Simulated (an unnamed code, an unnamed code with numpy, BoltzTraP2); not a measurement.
# RbTlF2 (invented, alpha-NaFeO2 type): deformation potentials from strained cells, part 2 of 2

Aim: how do the band edges of RbTlF2 (invented, alpha-NaFeO2 type) move and split under small strains? The cell was relaxed beforehand at this level; its volume lies 1.9 % over that of the starting entry.

unnamed code; DFT PBE, scalar-relativistic, plane waves, PAW.

So far. Step 5 (Strained cell: uniform, -0.5 %): The pressure is 0.43 GPa.

## Step 8: Strained cell: along z, +0.5 %

A stretch along z gives the potentials and stresses for that axis.

The cell differs from the one that the last finished run ended in (a 7.018 → 7.053 Å, b 7.018 → 7.053 Å, c 7.021 → 7.053 Å).

Input file input.yaml:

```yaml
crystal:
  lattice:
    - [2.0174742496, 1.1647893011, 6.6567756308]
    - [-2.0174742496, 1.1647893011, 6.6567756308]
    - [0.0, -2.3295786022, 6.6567756308]
  atoms:
    - { symbol: Rb, position: [1.0, 0.0, 0.0] }
    - { symbol: Tl, position: [0.5, 0.5, 0.5] }
    - { symbol: F, position: [0.2500923745, 0.2500923745, 0.2500923745] }
    - { symbol: F, position: [0.7499076255, 0.7499076255, 0.7499076255] }
kpoints:
  mp_grid: { grid: [6, 6, 6] }
hamiltonian:
  xc: pbe
scf:
  occupations: { method: gaussian, width: 0.01 }
  n_extra_bands: 7
output:
  forces: true
  stress: true
  eigenvalues: true
  eigenstates:
    kpoints:
      - [0.5, 0.5, 0.5]
      - [0.0, 0.0, 0.5]
      - [0.0, 0.5, 0.0]
      - [0.5, 0.0, 0.0]
      - [-0.200259165, -0.498653045, 0.203792926]
      - [-0.200259165, 0.203792926, -0.498653045]
      - [-0.498653045, -0.200259165, 0.203792926]
      - [0.203792926, -0.200259165, -0.498653045]
      - [-0.498653045, 0.203792926, -0.200259165]
      - [0.203792926, -0.498653045, -0.200259165]
  write_potential: true
  volumetric_format: npy
relax:
  adjacent_minimum: "off"
  f_tol: 0.002
  max_steps: 30
```

Started as:

```console
> dft run input.yaml --threads 2 --pin off --max-ram 5120MiB --backend cpu --events-out ev --progress --plain --runs-dir out
```

Numbers of over 12 decimals in the logs are rounded to 6 here.

What it wrote:

```text
[...]
Crystal: 4 atoms, lattice volume = 93.858 Å³
Basis set: ecut = 420 eV, 1853 PW (Γ), FFT grids on a1−a2, a2, −a2+a3, exchange–correlation on 54×96×54 points (8 copies of the dense FFT grid, shifted against one another)
Bands: 25, of which v1, the nominal top of the filled ones, is band 18 counted from 1 (17 counted from 0)
Symmetry: 12 space group operations
[...]
--- Relaxed structure (2 steps of the walk, 2 accepted, 0 SCFs on fresh bases) ---
  F+E_penalty+E_count = -16331.39258826 eV   max|allowed force component| = 2.036e-4 eV/Å
  atoms:
    - { symbol: Rb, position: [1.0, 5.551115123125783e-17, -5.551115123125783e-17] }
    - { symbol: Tl, position: [0.5, 0.5, 0.5] }
    - { symbol: F, position: [0.2500923745, 0.2500923745, 0.250092] }
    - { symbol: F, position: [0.749908, 0.749908, 0.7499076255] }
[key lines of the parts left out:]
SCF converged after 3 iterations
Free energy (F): -16331.392588 eV
Fermi energy:    5.118377 eV
P = ⅓ Tr σ = -0.1431 GPa (-1.431 kbar)
```

Wall time 2.8 s (2 threads of Intel Xeon Platinum 8488C (Sapphire Rapids), shared host); peak memory 0.45 GiB.

From the run's Fermi level; bands 1 to 18 are filled. Levels at the listed points:

```
     k1       k2       k3  band 16 (eV)  band 17 (eV)  band 18 (eV)  band 19 (eV)  band 20 (eV)  band 21 (eV)
    0.5      0.5      0.5         -3.03         -3.03        -2.184         1.794         5.467          6.55
      0        0      0.5        -3.012        -3.009        -1.814          2.06         3.816         5.773
      0      0.5        0        -3.012        -3.009        -1.814          2.06         3.816         5.773
    0.5        0        0        -3.012        -3.009        -1.814          2.06         3.816         5.773
-0.2003  -0.4987   0.2038        -3.079        -3.031        -1.777         2.922         3.544         4.324
-0.2003   0.2038  -0.4987        -3.079        -3.031        -1.777         2.922         3.544         4.324
-0.4987  -0.2003   0.2038        -3.079        -3.031        -1.777         2.922         3.544         4.324
 0.2038  -0.2003  -0.4987        -3.079        -3.031        -1.777         2.922         3.544         4.324
-0.4987   0.2038  -0.2003        -3.079        -3.031        -1.777         2.922         3.544         4.324
 0.2038  -0.4987  -0.2003        -3.079        -3.031        -1.777         2.922         3.544         4.324
```

## Step 9: Strained cell: along z, -0.5 %

The same strain reversed: the difference of the two runs gives the linear term.

The cell differs from the one that the last finished run ended in (a 7.053 → 6.990 Å, b 7.053 → 6.990 Å, c 7.053 → 6.990 Å, α 33.2 → 33.6°, β 33.2 → 33.6°, γ 33.2 → 33.6°).

Edit input.yaml of step 8 so:

```diff
@@ -2,5 +2,5 @@
   lattice:
-    - [2.0174742496, 1.1647893011, 6.6567756308]
-    - [-2.0174742496, 1.1647893011, 6.6567756308]
-    - [0.0, -2.3295786022, 6.6567756308]
+    - [2.0174742496, 1.1647893011, 6.5905390574]
+    - [-2.0174742496, 1.1647893011, 6.5905390574]
+    - [0.0, -2.3295786022, 6.5905390574]
   atoms:
```

What it wrote:

```text
[...]
Crystal: 4 atoms, lattice volume = 92.924 Å³
Basis set: ecut = 420 eV, 1805 PW (Γ), FFT grids on a1−a2, a2, −a2+a3, exchange–correlation on 54×96×54 points (8 copies of the dense FFT grid, shifted against one another)
Bands: 25, of which v1, the nominal top of the filled ones, is band 18 counted from 1 (17 counted from 0)
Symmetry: 12 space group operations
[...]
--- Relaxed structure (2 steps of the walk, 2 accepted, 0 SCFs on fresh bases) ---
  F+E_penalty+E_count = -16331.39248601 eV   max|allowed force component| = 4.151e-4 eV/Å
  atoms:
    - { symbol: Rb, position: [1.000000, -5.551115123125783e-17, 0.0] }
    - { symbol: Tl, position: [0.500000, 0.500000, 0.500000] }
    - { symbol: F, position: [0.250092, 0.250092, 0.250092] }
    - { symbol: F, position: [0.749908, 0.749908, 0.7499076255] }
[key lines of the parts left out:]
SCF converged after 3 iterations
Free energy (F): -16331.392486 eV
Fermi energy:    5.222578 eV
P = ⅓ Tr σ = 0.1383 GPa (1.383 kbar)
```

The job ended after 2.8 s (2 threads; peak memory 0.46 GiB).

From the run's Fermi level; bands 1 to 18 are filled. Levels at the listed points:

```
     k1       k2       k3  band 16 (eV)  band 17 (eV)  band 18 (eV)  band 19 (eV)  band 20 (eV)  band 21 (eV)
    0.5      0.5      0.5        -3.065        -3.065         -2.19         1.785         5.515         6.519
      0        0      0.5        -3.042        -3.034        -1.808         2.078         3.787         5.784
      0      0.5        0        -3.042        -3.034        -1.808         2.078         3.787         5.784
    0.5        0        0        -3.042        -3.034        -1.808         2.078         3.787         5.784
-0.2003  -0.4987   0.2038        -3.106        -3.058        -1.768         2.953         3.562         4.303
-0.2003   0.2038  -0.4987        -3.106        -3.058        -1.768         2.953         3.562         4.303
-0.4987  -0.2003   0.2038        -3.106        -3.058        -1.768         2.953         3.562         4.303
 0.2038  -0.2003  -0.4987        -3.106        -3.058        -1.768         2.953         3.562         4.303
-0.4987   0.2038  -0.2003        -3.106        -3.058        -1.768         2.953         3.562         4.303
 0.2038  -0.4987  -0.2003        -3.106        -3.058        -1.768         2.953         3.562         4.303
```

## Step 10: Deformation potentials

Levels of different cells share no zero. Differences between bands need none; single edges are taken against a deep semicore band.

This step: DFT PBE, scalar-relativistic, plane waves, PAW (unnamed code with numpy post-processing).

Numbers from this step:

```yaml
modulus_for_uniform_scaling_voigt: 27.5 GPa
conduction_volume_potential: 0.358 eV, from the deepest semicore band
valence_volume_potential: -0.333 eV, from the deepest semicore band
longitudinal_constants: 41.1, 41.1, 41.7 GPa, along x, y and z of the run's Cartesian frame, ions relaxed
effective_acoustic_potentials: 1.15, 0.21 eV, electrons and holes, as the scattering model takes them: the volume part, with a shear part where a uniaxial potential or b and d were obtained; below cubic symmetry the r.m.s. over the strain directions that were run, each counted once
bulk_modulus: 27.5 GPa
volume_deformation_potential_of_the_gap: 0.691 eV, dE_gap/dlnV
pressure_coefficient_of_the_gap: -22.9 meV/GPa
```

Central differences at +-0.005; hydro per unit volume strain; mean over a degenerate set; potential at the nuclei: smooth potential under a Gaussian of 0.2 Å, mean over atoms; neither reference gives absolute potentials. Deformation, by row:

```
strain        band          point  kx (Å⁻¹)  ky (Å⁻¹)  kz (Å⁻¹)  dE/d(strain), from the electrostatic potential at the nuclei (eV)  the same from the deepest semicore band (eV)  lowest branch less the mean (eV)  highest branch less the mean (eV)
 hydro  conduction              T         0         0    -0.474                                                                  -                                         0.358                                 -                                  -
 hydro  conduction              L         0     0.899    -0.158                                                                  -                                         0.922                                 -                                  -
 hydro     valence  (0.2,0.5,0.8)     0.465     0.803    -0.473                                                                  -                                        -0.333                                 -                                  -
    xx  conduction              T         0         0    -0.474                                                                  -                                        -0.184                                 -                                  -
    xx  conduction              L         0     0.899    -0.158                                                                  -                                         1.885                                 -                                  -
    xx  conduction              L     0.779     -0.45    -0.158                                                                  -                                         2.257                                 -                                  -
    xx     valence  (0.2,0.5,0.8)     0.465     0.803    -0.473                                                                  -                                        -0.205                                 -                                  -
    xx     valence  (0.2,0.5,0.8)     0.928     0.001    -0.473                                                                  -                                        -0.307                                 -                                  -
    xx     valence  (0.2,0.5,0.8)     0.463    -0.804    -0.473                                                                  -                                        -0.207                                 -                                  -
    zz  conduction              T         0         0    -0.474                                                                  -                                         1.617                                 -                                  -
    zz  conduction              L         0     0.899    -0.158                                                                  -                                        -1.101                                 -                                  -
    zz     valence  (0.2,0.5,0.8)     0.465     0.803    -0.473                                                                  -                                         -0.18                                 -                                  -
```

One per cent more volume, by uniform scaling, moves the gap of 3.56 eV by +7 meV.

## Step 11: Outcome

* modulus for uniform scaling (Voigt): 27.5 GPa
* conduction volume potential: 0.358 eV, from the deepest semicore band
* valence volume potential: -0.333 eV, from the deepest semicore band
* longitudinal constants: 41.1, 41.1, 41.7 GPa, along x, y and z of the run's Cartesian frame, ions relaxed
* effective acoustic potentials: 1.15, 0.21 eV, electrons and holes, as the scattering model takes them: the volume part, with a shear part where a uniaxial potential or b and d were obtained; below cubic symmetry the r.m.s. over the strain directions that were run, each counted once
* bulk modulus: 27.5 GPa
* volume deformation potential of the gap: 0.691 eV, dE_gap/dlnV
* pressure coefficient of the gap: -22.9 meV/GPa

What this shows: The gap changes by 0.69 eV per unit of uniform volume strain, and by -23 meV per GPa of hydrostatic pressure. Uniform shrinking of the cell narrows the gap. Pressure strains the axes unevenly, so the pressure coefficient follows from the strain along each axis and is not the volume potential over the bulk modulus. Differences between bands need no reference. Shifts of a single edge depend on the reference, and the one used here is not absolute. Spin–orbit coupling is left out, which can shift and split bands of the heavier elements. The structure was built on a prototype and is not known to exist; its stability against other structures was not tested. Heavy hole masses rest on level differences of a few meV, which the changing plane-wave count disturbs at this cutoff; they can be off by a quarter. Below cubic symmetry pressure strains the axes unequally, so the pressure coefficient is built from the potentials along the axes and differs from −a/B.

[Launcher and loader lines and one remark on files are left out of these logs.]

[Logs are printed without paths, hosts, clocks, repeated set-up lines and the standing remarks that a program may print on its own settings, such as how far it seeks lower states.]

[Hosts, paths, dates, database ids (printed as entryN), source tags and the programs' standing remarks are cut or masked in the printed files.]
